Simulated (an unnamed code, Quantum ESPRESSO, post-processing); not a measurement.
# Ballistic transmission: 1 layers of NaF(001) between Nb(100) leads, part 4 of 4

Aim: the zero-bias transmission with pwcond for this junction: 1 layers of NaF(001) between Nb(100) leads.

Quantum ESPRESSO 7.5; plane-wave DFT, PBE, GBRV ultrasoft pseudopotentials; cross-check by the unnamed code with PAW datasets.

So far. Step 2 (SCF with pw.x): The run needed 18 iterations to bring the estimated error under 1e-07 Ry; the largest force on any atom, held or free, is 1.43 eV/Å.

## Step 6: Cross-check with the unnamed code

As a check, the same structure is run in the unnamed code.

Level of this step: plane-wave DFT, PBE, unnamed-code PAW (unnamed code).

Input file input.yaml:

```yaml
crystal:
  lattice:
    - [3.32, 0.0, 0.0]
    - [0.0, 3.32, 0.0]
    - [0.0, 0.0, 38.0]
  atoms:
    - { symbol: Nb, position: [0.0, 0.0, 0.0] }
    - { symbol: Nb, position: [0.5, 0.5, 0.0436842105] }
    - { symbol: Nb, position: [0.0, 0.0, 0.0873684211] }
    - { symbol: Nb, position: [0.5, 0.5, 0.1310526316] }
    - { symbol: Nb, position: [0.0, 0.0, 0.1747368421] }
    - { symbol: Nb, position: [0.5, 0.5, 0.2184210526] }
    - { symbol: Nb, position: [0.0, 0.0, 0.2621052632] }
    - { symbol: Nb, position: [0.5, 0.5, 0.3057894737] }
    - { symbol: Nb, position: [0.0, 0.0, 0.3494736842] }
    - { symbol: Nb, position: [0.5, 0.5, 0.3931578947] }
    - { symbol: F, position: [0.5, 0.5, 0.4563157895] }
    - { symbol: Na, position: [0.0, 0.0, 0.4563157895] }
    - { symbol: Nb, position: [0.5, 0.5, 0.5194736842] }
    - { symbol: Nb, position: [0.0, 0.0, 0.5631578947] }
    - { symbol: Nb, position: [0.5, 0.5, 0.6068421053] }
    - { symbol: Nb, position: [0.0, 0.0, 0.6505263158] }
    - { symbol: Nb, position: [0.5, 0.5, 0.6942105263] }
    - { symbol: Nb, position: [0.0, 0.0, 0.7378947368] }
    - { symbol: Nb, position: [0.5, 0.5, 0.7815789474] }
    - { symbol: Nb, position: [0.0, 0.0, 0.8252631579] }
    - { symbol: Nb, position: [0.5, 0.5, 0.8689473684] }
    - { symbol: Nb, position: [0.0, 0.0, 0.9126315789] }
    - { symbol: Nb, position: [0.5, 0.5, 0.9563157895] }
kpoints:
  mp_grid: { grid: [7, 7, 1] }
hamiltonian:
  xc: pbe
scf:
  occupations: { method: fermi_dirac, width: 0.1 }
  convergence: { dr2_threshold: 1.0e-08 }
output:
  transmission: { leads: [[0, 2]], e_range: [-0.4, 0.4], de: 0.4, kmesh: [8, 8] }
  write_potential: true
  write_density: true
  volumetric_format: npy
```

Run with:

```sh
$ dft run input.yaml --threads 4 --pin off --max-ram 8192MiB --backend cpu --events-out ev --progress --plain --runs-dir out
```

Numbers of over 12 decimals in the logs are rounded to 6 here.

The log of the run:

```text
Engine: dft, aarch64-unknown-linux-gnu
Pseudopotentials: kind: paw
Pseudopotential: Nb, paw, valence charge 13, recommended cutoff 420 eV (normal), Nb.paw
Pseudopotential: F, paw, valence charge 7, recommended cutoff 420 eV (normal), F.paw
Pseudopotential: Na, paw, valence charge 9, recommended cutoff 420 eV (normal), Na.paw
Functional definition: PBE
  parameter kappa = 0.804
  parameter beta = 0.066725
  exchange = pbe_x(kappa = kappa, mu = beta*pi^2/3)
  correlation = pbe_c(beta = beta)
Crystal: 23 atoms, lattice volume = 418.851 Å³
Basis set: ecut = 420 eV, 8287 PW (Γ)
Bands: 174, of which v1, the nominal top of the filled ones, is band 145 counted from 1 (144 counted from 0)
Symmetry: 16 space group operations
Space group: P4/mmm (ITA 123), of the structure as read, at distance tolerance 7.5e-5 Å
k-points: 10 of 49
Non-local potential: Nb, projectors of the file, l = 0: 3, l = 1: 2, l = 2: 2, l = 3: 1
Non-local potential: F, projectors of the file, l = 0: 2, l = 1: 2, l = 2: 1
Non-local potential: Na, projectors of the file, l = 0: 3, l = 1: 2, l = 2: 1
PAW form: soft (Blöchl's): semilocal exchange-correlation on the pseudo side does not see the compensation charge
PAW one-centre angular grid: Nb, 590 points (default); XC on 64 Gauss nodes
PAW one-centre angular grid: F, 110 points (default); XC on 64 Gauss nodes
PAW one-centre angular grid: Na, 110 points (default); XC on 64 Gauss nodes
Initial density: superposition of atomic densities (neutral atoms: chi_scale 0, normalization atom), corrected by the library's trained network
Initial wavefunctions: pseudopotential atomic-orbital guess
Functional: x = pbe(κ = 0.804, μ = 0.219515), c = pbe(β = 0.066725)
SCF iter   1: F=—  HF=-97895.026441 eV  |F-HF|=—  |Δ(HF+E_count)|=         —  Δρ=2.95e-2  dr2=5.50e2  ethr=1.77e-3  ⟨swp⟩=5.0  Hψ=6644  notcnv=0  defer=2
preconditioner: auto → Kerker (q_TF=auto, 2.565 Å⁻¹)  [metal: Δε(μ)=0.021 eV  Ē_g=3.749 eV  σ=0.100 eV  W_gap=0.05  n_scr=114 (ndim 8)  ℏωp=19.1 eV  f_vac=0.000  D(μ)=27.36/eV (n_scr^D=288)]
SCF iter   2: F=—  HF=-97893.458696 eV  |F-HF|=—  |Δ(HF+E_count)|=    1.57e0  Δρ=1.42e-2  dr2=1.49e2  ethr=1.77e-3  ⟨swp⟩=2.2  Hψ=2093  notcnv=0  defer=4
SCF iter   3: F=—  HF=-97892.887432 eV  |F-HF|=—  |Δ(HF+E_count)|=   5.71e-1  Δρ=6.99e-3  dr2=7.76e-1  ethr=1.77e-3  ⟨swp⟩=2.9  Hψ=3185  notcnv=0  defer=11
SCF iter   4: F=—  HF=-97892.811796 eV  |F-HF|=—  |Δ(HF+E_count)|=   7.56e-2  Δρ=2.83e-3  dr2=2.76e0  ethr=2.68e-4  ⟨swp⟩=2.2  Hψ=2567  notcnv=0  defer=13  recentre
SCF iter   5: F=—  HF=-97892.780749 eV  |F-HF|=—  |Δ(HF+E_count)|=   3.10e-2  Δρ=2.20e-3  dr2=1.10e-1  ethr=2.68e-4  ⟨swp⟩=1.3  Hψ=1905  notcnv=0  defer=13
SCF iter   6: F=—  HF=-97892.758655 eV  |F-HF|=—  |Δ(HF+E_count)|=   2.21e-2  Δρ=1.57e-3  dr2=7.39e-2  ethr=3.80e-5  ⟨swp⟩=2.2  Hψ=2456  notcnv=0  defer=13
SCF iter   7: F=—  HF=-97892.755145 eV  |F-HF|=—  |Δ(HF+E_count)|=   3.51e-3  Δρ=7.00e-4  dr2=2.45e-3  ethr=2.56e-5  ⟨swp⟩=2.0  Hψ=2358  notcnv=0  defer=13
SCF iter   8: F=—  HF=-97892.754759 eV  |F-HF|=—  |Δ(HF+E_count)|=   3.85e-4  Δρ=1.34e-4  dr2=6.00e-4  ethr=8.46e-7  ⟨swp⟩=2.0  Hψ=2359  notcnv=0  defer=13
SCF iter   9: F=—  HF=-97892.754749 eV  |F-HF|=—  |Δ(HF+E_count)|=   1.09e-5  Δρ=4.31e-5  dr2=1.55e-4  ethr=2.08e-7  ⟨swp⟩=2.0  Hψ=1851  notcnv=0  defer=13
SCF iter  10: F=—  HF=-97892.754741 eV  |F-HF|=—  |Δ(HF+E_count)|=   7.40e-6  Δρ=1.71e-5  dr2=1.96e-5  ethr=5.35e-8  ⟨swp⟩=1.0  Hψ=1722  notcnv=0  defer=13
SCF iter  11: F=—  HF=-97892.755638 eV  |F-HF|=—  |Δ(HF+E_count)|=   8.97e-4  Δρ=5.11e-6  dr2=1.43e-6  ethr=6.78e-9  ⟨swp⟩=2.0  Hψ=2402  notcnv=0  defer=13
SCF iter  12: F=—  HF=-97892.755638 eV  |F-HF|=—  |Δ(HF+E_count)|=   7.58e-9  Δρ=1.31e-6  dr2=2.45e-8  ethr=4.96e-10  ⟨swp⟩=2.0  Hψ=1840  notcnv=0  defer=13
SCF iter  13: F=-97892.755638 eV  HF=-97892.755638 eV  |F-HF|=5.53e-10  |Δ(HF+E_count)|=  8.00e-10  Δρ=3.72e-7  dr2=1.18e-9  ethr=3.46e-12  ⟨swp⟩=8.6  Hψ=4234  notcnv=0
SCF 1 converged in 13 iterations: F = -97892.755638 eV  dr2 = 1.18e-9
  greatest PAW one-centre occupation: 0.999 electrons in one spin orbital (limit 2), on the Na atom at site 11 (counted from 0), in its partial waves of l = 0
transmission: 110 of 1065 steps passed
transmission: 216 of 1065 steps passed
[...]
transmission: 1065 of 1065 steps passed
SCF converged after 13 iterations
Free energy (F): -97892.755638 eV
Harris-Foulkes:  -97892.755638 eV  (|F-HF|=5.53e-10)
Internal energy: -97891.672936 eV  (E = F + TS)
E sigma→0 (E₀):  -97892.214287 eV
Entropy (-TS):   -1.082702 eV (-47.074 meV/atom)
Fermi energy:    16.445563 eV
--- Per-component energies (eV) ---
  E_band       = -1882.067609
  E_kinetic    = 8607.056817
  E_local      = -19688.218449  (includes V_loc(G=0)·N_el)
  E_nonlocal   = 2706.856743
  E_hartree    = 6738.536213
  E_xc         = -3801.619086
  E_vxc        = -4619.544190  (∫ρ·V_xc dr)
  E_paw        = -65004.515729  (= ΣΔE_a)
  E_vpaw       = -2365.292976  (= ΣTr[D̂ρ^β])
  E_aug_tail   = 0.002222  (compensation charges beyond the density's cutoff)
  E_ewald      = -27449.771668
  E_smearing   = -1.082702  (= −TS)
  E_closure    = 0.000000  (closes the sum)
  Σ components = -97892.755638   (vs F -97892.755638, Δ=0.00e0)
--- Band table (eV; the first three rows and the last of 10) ---
  k-point 0: bands = [... 141 lower, 16.8195, 16.8645, 16.8762, 16.8762, 16.9134, 16.9394, 16.9802, 16.9802, ... 25 higher]
  k-point 1: bands = [... 141 lower, 16.6072, 16.6707, 16.7083, 16.7125, 16.7512, 16.7798, 16.9456, 17.0114, ... 25 higher]
  k-point 2: bands = [... 141 lower, 16.4996, 16.5129, 16.5381, 16.5646, 16.6547, 16.6759, 16.6843, 16.7197, ... 25 higher]
  k-point 9: bands = [... 141 lower, 16.1614, 16.3394, 16.5476, 16.6875, 16.8791, 16.9670, 17.2954, 17.3108, ... 25 higher]
--- Transmission ---
  basis      : 97 plane waves across, 71 finite elements along
  points     : 15, standing for a mesh of 8 x 8
  energies   : 3 from -0.400000 to 0.400000 eV about the Fermi level, 0.400000 eV apart; the leads are filled to 0.000000 eV, and channels, transmission and decay are at 0.000000 eV
  crystal 0  : Nb2, at the sites [0, 2], period 3.3200 Å, over 34.86 Å; its Hamiltonian steps by up to 3.1 meV
    offset         : up to 0.0000 Å between an atom of the period and one for which it stands
    channels       : 2.546875e0 a spin
    conductance    : none, the energies end too early or step too widely for 300 K: set another output.transmission.e_range or a lower de, or, where they end at an eighth of basis.ecutwfc, a higher one
  junction   : crystal 0 to crystal 0, -1.53 to 33.15 Å
    transmission   : 1.234758e-1 a spin
    conductance    : none, the energies end too early or step too widely for 300 K: set another output.transmission.e_range or a lower de, or, where they end at an eighth of basis.ecutwfc, a higher one
```

Wall time 37 s (4 threads of Arm Neoverse V1, shared host); peak memory 1.8 GiB; 2.3 min of CPU time.

This step gave:

```
free energy                                  : -97892.7556 eV
energy at zero smearing                      : -97892.2143 eV
smearing term TS                             : 1.083 eV
Fermi energy                                 : 16.45 eV
symmetry operations                          : 16
transmission at the Fermi level, one spin    : 0.1235
lead channels at the Fermi level, one spin   : 2.547
step of the lead's Hamiltonian over a period : 3.1 meV
```

Per spin; mean over the k mesh across the current. The transmission, zone mean by energy, zero at the Fermi level:

| energy (eV) | transmission, zone mean |
| --- | --- |
| -0.400 | 0.162 |
| 0.000 | 0.123 |
| 0.400 | 0.108 |

Per spin; mean over the k mesh across the current. Table of open channels, zone mean by energy, zero at the Fermi level:

| energy (eV) | open channels, zone mean |
| --- | --- |
| -0.400 | 3.17 |
| 0.000 | 2.55 |
| 0.400 | 1.66 |

## Step 7: All levels side by side

All levels:

| step | T at the Fermi level (per spin) | conductance (G0) | r.m.s. T(E) from the first | CPU time of the step (s) | peak memory (GiB) |
| --- | --- | --- | --- | --- | --- |
| unnamed code | 0.1235 | - | 0 | 137.4 | 1.786 |
| pwcond | 0.1384 | 0.1384 | 0.04479 | - | - |

Per spin; mean over the k mesh across the current. Transmission, zone mean against energy, zero at the Fermi level:

| energy (eV) | unnamed code | pwcond |
| --- | --- | --- |
| -0.400 | 0.162 | 0.110 |
| 0.000 | 0.123 | 0.138 |
| 0.400 | 0.108 | 0.0524 |

## Step 8: Outcome

```json
{
  "conductance by pwcond, in doubt": "0.138 G₀",
  "conductance by the unnamed code": "0.123 G₀"
}
```

What this shows: pwcond (PBE, GBRV ultrasoft) gives 0.138 G₀ and the unnamed code (PAW) 0.123 G₀ a cell at the Fermi level; the pwcond value is in doubt, since it shows channel counts that differ from the second code's on over 12 % of the mesh's weight. No independent third code was run. The geometry is as built, not relaxed, and the leads are short.

[Logs are printed without paths, hosts, clocks, repeated set-up lines and the standing remarks that a program may print on its own settings, such as how far it seeks lower states.]

[Hosts, paths, dates, database ids (printed as entryN), source tags and the programs' standing remarks are cut or masked in the printed files.]

[Maps of the electrostatic potential energy from the unnamed code leave out the sawtooth potential of an applied field or a dipole correction, so their vacuum need not be flat; planar profiles and work functions include it.]
